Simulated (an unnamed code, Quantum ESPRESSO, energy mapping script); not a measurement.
## Spin model of CrTe in the zinc-blende structure from collinear orders

How strongly do the moments of CrTe in the zinc-blende structure couple under PBE+U (3.85 eV), QE, GBRV? The plan is to run several orders and fit a Heisenberg model.

Method: PBE with U = 3.85 eV on Cr d, ortho-atomic projectors; plane waves, U on orthogonalised atomic orbitals unless named otherwise, collinear spin, no spin–orbit coupling, in Quantum ESPRESSO 7.5.

### Step 1. Starting point

It takes space group F-43m (No. 216, cubic). Conventional cell: a = 6.268 Å, b = 6.268 Å, c = 6.268 Å, α = 90.00°, β = 90.00°, γ = 90.00°. Nearest to Cr lie 4 Te at 2.71 Å. Nearest to Te lie 4 Cr at 2.71 Å. zincblende prototype, lattice guessed from radii. Farther neighbours and most contacts between anions are not listed.

This cell was built for the study (zincblende prototype, lattice guessed from radii), not taken from an experiment; the compound need not form in this structure.

The cell was relaxed beforehand in the unnamed code under PBEsol with U = 3.68 eV on Cr d, ortho-atomic projectors, from parallel moments.

The U corrects the self-interaction that lets semilocal functionals spread d and f electrons too far. Its value here is typed, not computed. These runs use Quantum ESPRESSO.

### Step 2. Order 1: parallel, cell A of 4 atoms

The parallel order is the zero of energy for this cell and mesh.

The potential files are GBRV's for PBE; pw.x takes the functional from them.

pw.in reads:

```
&control
  calculation = 'scf'
  prefix = 'pw'
  outdir = './tmp/'
  pseudo_dir = './pseudo/'
  verbosity = 'low'
/
&system
  ibrav = 0
  nat = 4
  ntyp = 2
  ecutwfc = 45
  ecutrho = 360
  nbnd = 35
  occupations = 'smearing'
  smearing = 'fd'
  degauss = 0.00367493
  nspin = 2
  starting_magnetization(1) = 0.2143
/
&electrons
  conv_thr = 1.0e-08
  electron_maxstep = 4
  mixing_beta = 0.3
  mixing_mode = 'plain'
/
ATOMIC_SPECIES
  Cr 51.9961 Cr.upf
  Te 127.6000 Te.upf
CELL_PARAMETERS angstrom
  0.00000000 -3.13401183 -3.13401183
  -3.13401183 0.00000000 -3.13401183
  3.13401183 3.13401183 -6.26802366
ATOMIC_POSITIONS crystal
  Cr 0.50000000 0.50000000 0.50000000
  Cr 0.00000000 0.00000000 0.00000000
  Te 0.12500000 0.12500000 0.62500000
  Te 0.62500000 0.62500000 0.12500000
K_POINTS automatic
  8 8 8 0 0 0
HUBBARD {ortho-atomic}
U Cr-3d 3.85
```

Launch:

```console
OMP_NUM_THREADS=1 mpirun -n 8 pw.x -nk 8 -in pw.in > pw.out
```

The program printed:

```text
Program PWSCF v.7.5 starts
[...]
unit-cell volume          =     830.9186 (a.u.)^3
     number of atoms/cell      =            4
[...]
number of electrons       =        40.00
     number of Kohn-Sham states=           35
     kinetic-energy cutoff     =      45.0000  Ry
     charge density cutoff     =     360.0000  Ry
     scf convergence threshold =      1.0E-08
[...]
Exchange-correlation= SLA  PW   PBE  PBE
[...]
Hubbard projectors: ortho-atomic
     Hubbard parameters of DFT+U (Dudarev formulation) in eV:
[...]
atomic species   magnetization
[...]
6 Sym. Ops. (no inversion) found
[...]
number of k points=    65  Fermi-Dirac smearing, width (Ry)=  0.0037
[...]
Number of occupied Hubbard levels =    6.8000
     Atomic wfc used for Hubbard projectors are orthogonalized
[...]
iteration #  1     ecut=    45.00 Ry     beta= 0.30
[...]
Number of occupied Hubbard levels =    7.6040
[...]
total energy              =    -403.16344971 Ry
     estimated scf accuracy    <       1.81030245 Ry
     total magnetization       =     7.85 Bohr mag/cell
     absolute magnetization    =     8.05 Bohr mag/cell
     iteration #  2     ecut=    45.00 Ry     beta= 0.30
[...]
total energy              =    -403.65819234 Ry
     estimated scf accuracy    <       0.39860418 Ry
     total magnetization       =     8.00 Bohr mag/cell
     absolute magnetization    =     9.35 Bohr mag/cell
     iteration #  3     ecut=    45.00 Ry     beta= 0.30
[...]
total energy              =    -403.72643083 Ry
     estimated scf accuracy    <       0.06207170 Ry
     total magnetization       =     8.00 Bohr mag/cell
     absolute magnetization    =     9.15 Bohr mag/cell
     iteration #  4     ecut=    45.00 Ry     beta= 0.30
[...]
total energy              =    -403.74064000 Ry
     estimated scf accuracy    <       0.00689508 Ry
     total magnetization       =     8.00 Bohr mag/cell
     absolute magnetization    =     9.32 Bohr mag/cell
     End of self-consistent calculation
     convergence NOT achieved after   4 iterations: stopping
=------------------------------------------------------------------------------=
   JOB DONE.
=------------------------------------------------------------------------------=
```

It took 19 s on 8 MPI ranks of Arm Neoverse V2, shared host; peak memory 1.6 GiB.

No converged result was reached; the numbers in the log don't describe the system.

The fault put into the input: too few SCF iterations.

### Step 3. Order 2: parallel, cell B of 4 atoms

The parallel order again, as the reference for this cell.

Edit pw.in of step 2 so:

```diff
@@ -31,4 +31,4 @@
   0.00000000 -3.13401183 -3.13401183
-  -3.13401183 0.00000000 -3.13401183
-  3.13401183 3.13401183 -6.26802366
+  0.00000000 3.13401183 -3.13401183
+  6.26802366 0.00000000 0.00000000
 ATOMIC_POSITIONS crystal
@@ -36,6 +36,6 @@
   Cr 0.00000000 0.00000000 0.00000000
-  Te 0.12500000 0.12500000 0.62500000
-  Te 0.62500000 0.62500000 0.12500000
+  Te 0.00000000 0.50000000 0.75000000
+  Te 0.50000000 0.00000000 0.25000000
 K_POINTS automatic
-  8 8 8 0 0 0
+  7 7 5 0 0 0
 HUBBARD {ortho-atomic}
```

The program printed:

```text
[banner, memory and clock lines left out]
Program PWSCF v.7.5 starts
[...]
unit-cell volume          =     830.9186 (a.u.)^3
     number of atoms/cell      =            4
[...]
number of electrons       =        40.00
     number of Kohn-Sham states=           35
     kinetic-energy cutoff     =      45.0000  Ry
     charge density cutoff     =     360.0000  Ry
     scf convergence threshold =      1.0E-08
[...]
Exchange-correlation= SLA  PW   PBE  PBE
[...]
Hubbard projectors: ortho-atomic
     Hubbard parameters of DFT+U (Dudarev formulation) in eV:
[...]
atomic species   magnetization
[...]
8 Sym. Ops. (no inversion) found
[...]
number of k points=    30  Fermi-Dirac smearing, width (Ry)=  0.0037
[...]
Number of occupied Hubbard levels =    6.8000
     Atomic wfc used for Hubbard projectors are orthogonalized
[...]
iteration #  1     ecut=    45.00 Ry     beta= 0.30
[...]
Number of occupied Hubbard levels =    7.6063
[...]
total energy              =    -403.16701424 Ry
     estimated scf accuracy    <       1.80231589 Ry
     total magnetization       =     7.87 Bohr mag/cell
     absolute magnetization    =     8.06 Bohr mag/cell
     iteration #  2     ecut=    45.00 Ry     beta= 0.30
[...]
total energy              =    -403.65898525 Ry
     estimated scf accuracy    <       0.39371225 Ry
     total magnetization       =     8.00 Bohr mag/cell
     absolute magnetization    =     9.35 Bohr mag/cell
     iteration #  3     ecut=    45.00 Ry     beta= 0.30
[...]
total energy              =    -403.72676647 Ry
     estimated scf accuracy    <       0.06186904 Ry
     total magnetization       =     8.00 Bohr mag/cell
     absolute magnetization    =     9.15 Bohr mag/cell
     iteration #  4     ecut=    45.00 Ry     beta= 0.30
[...]
total energy              =    -403.74072180 Ry
     estimated scf accuracy    <       0.00682642 Ry
     total magnetization       =     8.00 Bohr mag/cell
     absolute magnetization    =     9.31 Bohr mag/cell
     End of self-consistent calculation
     convergence NOT achieved after   4 iterations: stopping
```

Wall time 10 s (8 MPI ranks); peak memory 1.3 GiB.

The run stopped without converging, so none of its numbers is a property of the system.

The fault put into the input: too few SCF iterations.

### Step 4. Parallel start in cell C (6 atoms)

The parallel order again, as the reference for this cell.

pw.in reads:

```
&control
  calculation = 'scf'
  prefix = 'pw'
  outdir = './tmp/'
  pseudo_dir = './pseudo/'
  verbosity = 'low'
/
&system
  ibrav = 0
  nat = 6
  ntyp = 2
  ecutwfc = 45
  ecutrho = 360
  nbnd = 50
  occupations = 'smearing'
  smearing = 'fd'
  degauss = 0.00367493
  nspin = 2
  starting_magnetization(1) = 0.2143
/
&electrons
  conv_thr = 1.5e-08
  electron_maxstep = 4
  mixing_beta = 0.3
  mixing_mode = 'plain'
/
ATOMIC_SPECIES
  Cr 51.9961 Cr.upf
  Te 127.6000 Te.upf
CELL_PARAMETERS angstrom
  0.00000000 3.13401183 3.13401183
  -3.13401183 0.00000000 -3.13401183
  -6.26802366 -6.26802366 6.26802366
ATOMIC_POSITIONS crystal
  Cr 0.00000000 0.00000000 0.00000000
  Cr 0.33333333 0.66666667 0.66666667
  Cr 0.66666667 0.33333333 0.33333333
  Te 0.33333333 0.66666667 0.91666667
  Te 0.66666667 0.33333333 0.58333333
  Te 0.00000000 0.00000000 0.25000000
K_POINTS automatic
  8 8 3 0 0 0
HUBBARD {ortho-atomic}
U Cr-3d 3.85
```

The program printed:

```text
[banner, memory and clock lines left out]
Program PWSCF v.7.5 starts
[...]
unit-cell volume          =    1246.3779 (a.u.)^3
     number of atoms/cell      =            6
[...]
number of electrons       =        60.00
     number of Kohn-Sham states=           50
     kinetic-energy cutoff     =      45.0000  Ry
     charge density cutoff     =     360.0000  Ry
     scf convergence threshold =      1.5E-08
[...]
estimated scf accuracy    <       0.09356815 Ry
     total magnetization       =    12.00 Bohr mag/cell
     absolute magnetization    =    13.74 Bohr mag/cell
     iteration #  4     ecut=    45.00 Ry     beta= 0.30
[...]
total energy              =    -605.60928824 Ry
     estimated scf accuracy    <       0.01116986 Ry
     total magnetization       =    12.00 Bohr mag/cell
     absolute magnetization    =    13.97 Bohr mag/cell
     End of self-consistent calculation
     convergence NOT achieved after   4 iterations: stopping
```

It took 21 s on 8 MPI ranks; peak memory 1.6 GiB.

The run stopped without converging, so none of its numbers is a property of the system.

The fault put into the input: too few SCF iterations.

### Step 5. From energies to couplings

Each energy difference is a sum of couplings weighted by the pairs that the order reverses. A few near shells are fitted to the differences by least squares. Energies are those extrapolated to zero occupation width, not the free energies F.

No pair of orders in one cell converged with its signs kept, so no coupling can be fitted.

### Step 6. Summary of results

| Quantity | Value |
| --- | --- |
| couplings | not obtained |

In words: The runs did not converge or finish, so there are no energies to compare. The fault in the inputs: too few SCF iterations.

[Logs and program files are shortened in this print: banners, set-up blocks, solver, clock and traceback lines can be left out without a mark of their own.]

[Logs are printed without paths, hosts, clocks, repeated set-up lines and the standing remarks that a program may print on its own settings, such as how far it seeks lower states.]

[Hosts, paths, dates, database ids (printed as entryN), source tags and the programs' standing remarks are cut or masked in the printed files.]

[Where a cell is said to come from a database of computed structures, the database is the Materials Project.]
